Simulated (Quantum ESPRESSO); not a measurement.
# puckered PAs, 1 layer: a series in strain along the first axis, part 3 of 7

Wanted: a table for puckered PAs, 1 layer against strain along the first axis, and what can be fitted to it.

Quantum ESPRESSO 7.5; plane-wave DFT, PBE, GBRV ultrasoft pseudopotentials.

So far. Step 2 (Relaxing cell and ions of the reference):  The last row is no step: it is a fresh SCF in the final cell with a new plane-wave basis, -0 meV from the row before. Step 3 (Relaxing the ions, -4 %): The relaxation lowers the energy by 9 meV an atom.

**4. SCF with pw.x, -4 %**

The self-consistent run of this member.

Input file m0.scf.in:

```
&control
  prefix = 'm0.scf'
  outdir = './out'
  pseudo_dir = './pseudo'
  calculation = 'scf'
  tprnfor = .true.
/
&system
  ibrav = 0
  nat = 4
  ntyp = 2
  ecutwfc = 40
  ecutrho = 200
  occupations = 'smearing'
  smearing = 'fd'
  degauss = 0.002
  nbnd = 14
/
&electrons
  conv_thr = 1e-09
  mixing_beta = 0.4
  electron_maxstep = 120
  mixing_mode = 'plain'
/
ATOMIC_SPECIES
  P   30.9738  p_pbe_v1.5.uspp.F.UPF
  As  74.9216  as_pbe_v1.uspp.F.UPF
CELL_PARAMETERS angstrom
  4.50946451328000 0.00000000000000 0.00000000000000
  0.00000000000000 3.50670556300000 0.00000000000000
  0.00000000000000 0.00000000000000 17.36000000000000
ATOMIC_POSITIONS crystal
  P   0.072675903100 0.000000000000 0.438159816400
  As  0.427324096900 0.500000000000 0.430044933000
  As  0.927324096900 0.000000000000 0.569955067000
  P   0.572675903100 0.500000000000 0.561840183600
K_POINTS automatic
  8 8 1 0 0 0
```

Started as:

```console
> OMP_NUM_THREADS=1 mpirun -n 4 pw.x -nk 4 -in m0.scf.in > m0.scf.out
```

The program printed:

```text
[banner, memory and clock lines left out]
Program PWSCF v.7.5 starts
[citation notice left out]

[...]
Message from routine setup:
[...]
bravais-lattice index     =            0
     lattice parameter (alat)  =       8.5217  a.u.
     unit-cell volume          =    1852.5528 (a.u.)^3
     number of atoms/cell      =            4
     number of atomic types    =            2
     number of electrons       =        20.00
     number of Kohn-Sham states=           14
     kinetic-energy cutoff     =      40.0000  Ry
     charge density cutoff     =     200.0000  Ry
     scf convergence threshold =      1.0E-09
     mixing beta               =       0.4000
     number of iterations used =            8  plain     mixing
     Exchange-correlation= SLA  PW   PBE  PBE
                           (   1   4   3   4   0   0   0)

[...]
PseudoPot. # 1 for P  read from file:
     ./pseudo/p_pbe_v1.5.uspp.F.UPF
     Pseudo is Ultrasoft + core correction, Zval =  5.0
     Generated by new atomic code, or converted to UPF format
     Using radial grid of  903 points,  6 beta functions with:
                l(1) =   0
                l(2) =   0
                l(3) =   1
                l(4) =   1
                l(5) =   2
                l(6) =   2
     Q(r) pseudized with  8 coefficients,  rinner =    1.300   1.300   1.300
                                                       1.300   1.300

     PseudoPot. # 2 for As read from file:
     ./pseudo/as_pbe_v1.uspp.F.UPF
     Pseudo is Ultrasoft + core correction, Zval =  5.0
     Generated by new atomic code, or converted to UPF format
     Using radial grid of  875 points,  6 beta functions with:
                l(1) =   0
                l(2) =   0
                l(3) =   1
                l(4) =   1
                l(5) =   2
                l(6) =   2
     Q(r) pseudized with  8 coefficients,  rinner =    1.300   1.300   1.300
                                                       1.300   1.300

     atomic species   valence    mass     pseudopotential
     P                 5.00    30.97380     P ( 1.00)
     As                5.00    74.92160     As( 1.00)

      4 Sym. Ops. (no inversion) found ( 2 have fractional translation)

[...]
number of k points=    25  Fermi-Dirac smearing, width (Ry)=  0.0020
[...]
Dense  grid:    88489 G-vectors     FFT dimensions: (  40,  30, 150)

     Smooth grid:    63341 G-vectors     FFT dimensions: (  36,  30, 135)

     Initial potential from superposition of free atoms

     starting charge      19.9992, renormalised to      20.0000

     negative rho (up, down):  1.296E-04 0.000E+00
     Starting wfcs are   16 randomized atomic wfcs

     per-process dynamical memory:    68.7 Mb

     Self-consistent Calculation

     iteration #  1     ecut=    40.00 Ry     beta= 0.40
     Davidson diagonalization with overlap
     ethr =  1.00E-02,  avg # of iterations =  2.6

     Threshold (ethr) on eigenvalues was too large:
     Diagonalizing with lowered threshold

     Davidson diagonalization with overlap
     ethr =  3.27E-04,  avg # of iterations =  2.1

     negative rho (up, down):  1.995E-04 0.000E+00

     total energy              =    -111.55023338 Ry
     estimated scf accuracy    <       0.06638063 Ry

     iteration #  2     ecut=    40.00 Ry     beta= 0.40
[...]
negative rho (up, down):  2.532E-04 0.000E+00

[...]
total energy              =    -111.55421855 Ry
     estimated scf accuracy    <       0.01478573 Ry

     iteration #  3     ecut=    40.00 Ry     beta= 0.40
[...]
negative rho (up, down):  3.047E-04 0.000E+00

[...]
total energy              =    -111.55455464 Ry
     estimated scf accuracy    <       0.00308611 Ry

     iteration #  4     ecut=    40.00 Ry     beta= 0.40
[...]
negative rho (up, down):  3.116E-04 0.000E+00

[...]
total energy              =    -111.55483802 Ry
     estimated scf accuracy    <       0.00007523 Ry

     iteration #  5     ecut=    40.00 Ry     beta= 0.40
[...]
negative rho (up, down):  3.187E-04 0.000E+00

[...]
total energy              =    -111.55496334 Ry
     estimated scf accuracy    <       0.00001589 Ry

     iteration #  6     ecut=    40.00 Ry     beta= 0.40
[...]
negative rho (up, down):  3.222E-04 0.000E+00

[...]
total energy              =    -111.55496691 Ry
     estimated scf accuracy    <       0.00000192 Ry

     iteration #  7     ecut=    40.00 Ry     beta= 0.40
[...]
negative rho (up, down):  3.248E-04 0.000E+00

[...]
total energy              =    -111.55496890 Ry
     estimated scf accuracy    <       0.00000013 Ry

     iteration #  8     ecut=    40.00 Ry     beta= 0.40
[...]
negative rho (up, down):  3.267E-04 0.000E+00

[...]
total energy              =    -111.55496912 Ry
     estimated scf accuracy    <       0.00000006 Ry

     iteration #  9     ecut=    40.00 Ry     beta= 0.40
[...]
negative rho (up, down):  3.279E-04 0.000E+00

[...]
total energy              =    -111.55496913 Ry
     estimated scf accuracy    <          5.9E-09 Ry

     iteration # 10     ecut=    40.00 Ry     beta= 0.40
[...]
negative rho (up, down):  3.297E-04 0.000E+00

[...]
End of self-consistent calculation

          k = 0.0000 0.0000 0.0000 (  7935 PWs)   bands (ev):

   -15.6716 -13.3604 -10.0665  -6.7077  -6.1206  -5.3543  -4.2639  -2.9615
    -2.6128  -1.2783  -0.4795   0.6470   1.4425   2.1923

          k = 0.0000 0.1607 0.0000 (  7917 PWs)   bands (ev):

   -15.5069 -13.1908 -10.2372  -6.8799  -6.0956  -5.2059  -4.8798  -3.2329
    -2.8607  -1.3886  -0.3297   1.3232   1.8307   2.2907

[...]
the Fermi energy is    -0.8177 ev

!    total energy              =    -111.55496916 Ry
     estimated scf accuracy    <          3.3E-10 Ry
     smearing contrib. (-TS)   =      -0.00000001 Ry
     internal energy E=F+TS    =    -111.55496916 Ry

     The total energy is F=E-TS. E is the sum of the following terms:
     one-electron contribution =    -257.85749500 Ry
     hartree contribution      =     133.11624930 Ry
     xc contribution           =     -74.80040002 Ry
     ewald contribution        =      87.98667657 Ry

     convergence has been achieved in  10 iterations

     negative rho (up, down):  3.297E-04 0.000E+00

     Forces acting on atoms (cartesian axes, Ry/au):

     atom    1 type  1   force =    -0.00022381    0.00000000    0.00010731
     atom    2 type  2   force =     0.00022381    0.00000000    0.00016313
     atom    3 type  2   force =     0.00022381    0.00000000   -0.00016313
     atom    4 type  1   force =    -0.00022381   -0.00000000   -0.00010731

     Total force =     0.000526     Total SCF correction =     0.000011

[...]
```

Elapsed: 19 s, on 4 MPI ranks of Intel Xeon Platinum 8559C (Emerald Rapids), shared host; peak memory 0.66 GiB; 73 s of CPU time.

This step gave:

```
free energy                          : -1517.7827 eV
Fermi energy                         : -0.8177 eV
valence top, on the run's zero       : -1.175 eV
conduction bottom, on the run's zero : -0.4795 eV
gap by band count                    : 0.6953 eV
```

**5. Electrostatic potential, -4 %**

plot_num = 11 writes the bare and Hartree potential, from which vacuum levels or, in a crystal, the mean potential are read.

Input file m0.pot.in:

```
&inputpp
  prefix = 'm0.scf'
  outdir = './out'
  filplot = 'm0.pot.dat'
  plot_num = 11
/
```

Started as:

```console
> OMP_NUM_THREADS=1 mpirun -n 4 pp.x -in m0.pot.in > m0.pot.out
```

The program printed:

```text
[banner, memory and clock lines left out]
Program POST-PROC v.7.5 starts

          URL

     ./out/m0.scf.save/

     IMPORTANT: XC functional enforced from input :
     Exchange-correlation= PBE
                           (   1   4   3   4   0   0   0)
     Any further DFT definition will be discarded
     Please, verify this is what you really want

     negative rho (up, down):  3.297E-04 0.000E+00

     Calling punch_plot, plot_num =  11
     Writing data to file  m0.pot.dat
     Message from routine chdens:
     namelist plot not found or invalid, exiting
```

Run time: 1.6 s. Hardware: 4 MPI ranks; peak memory 0.11 GiB.

This step gave:

- slope of the potential above: 1.41e-4 eV/Å
- upper vacuum line continued to the top atoms, over the valence top: 4.642 eV
- slope of the potential below: 1.20e-6 eV/Å
- lower vacuum line continued to the bottom atoms, over the valence top: 4.643 eV
- vacuum level at the upper face over the valence top of the mesh: 4.643 eV
- vacuum level at the lower face over the valence top of the mesh: 4.643 eV

The potential energy, planar mean oscillates, so the rows of the table below give means over windows of 0.5 Å about each position, cut where the curve ends. Its maxima inside the range that stand out by 2 % of the span (Å: eV): 7.41: 10.6, 8.68: 0.564, 9.95: 10.6. Its minima: 6.83: -1.31, 8.10: -5.10, 9.26: -5.10, 10.53: -1.31.

Electrostatic potential energy of an electron; zero at the highest filled level of the SCF mesh. Potential energy, planar mean against z; means over each step:

z (Å), potential energy, planar mean (eV) and a bar from the least value:
```
      0.0        4.6 ###################
      0.5        4.6 ###################
      1.0        4.6 ###################
      1.5        4.6 ###################
      2.0        4.6 ###################
      2.5        4.6 ###################
      3.0        4.6 ###################
      3.5        4.6 ###################
      4.0        4.6 ###################
      4.5        4.6 ###################
      5.0        4.6 ###################
      5.5        4.5 ###################
      6.0        3.9 #################
      6.5        1.6 ###########
      7.0        2.4 #############
      7.5        8.5 ##############################
      8.0       -2.6 
      8.5       -0.6 #####
      9.0       -1.8 ##
      9.5        0.2 #######
     10.0        8.7 ##############################
     10.5        0.5 ########
     11.0        2.6 ##############
     11.5        4.2 ##################
     12.0        4.5 ###################
     12.5        4.6 ###################
     13.0        4.6 ###################
     13.5        4.6 ###################
     14.0        4.6 ###################
     14.5        4.6 ###################
     15.0        4.6 ###################
     15.5        4.6 ###################
     16.0        4.6 ###################
     16.5        4.6 ###################
     17.0        4.6 ###################
```

(Part 3 of 7 ends here.)

[Logs are printed without paths, hosts, clocks, repeated set-up lines and the standing remarks that a program may print on its own settings, such as how far it seeks lower states.]

[Hosts, paths, dates, database ids (printed as entryN), source tags and the programs' standing remarks are cut or masked in the printed files.]

[Maps of the electrostatic potential energy from the unnamed code leave out the sawtooth potential of an applied field or a dipole correction, so their vacuum need not be flat; planar profiles and work functions include it.]
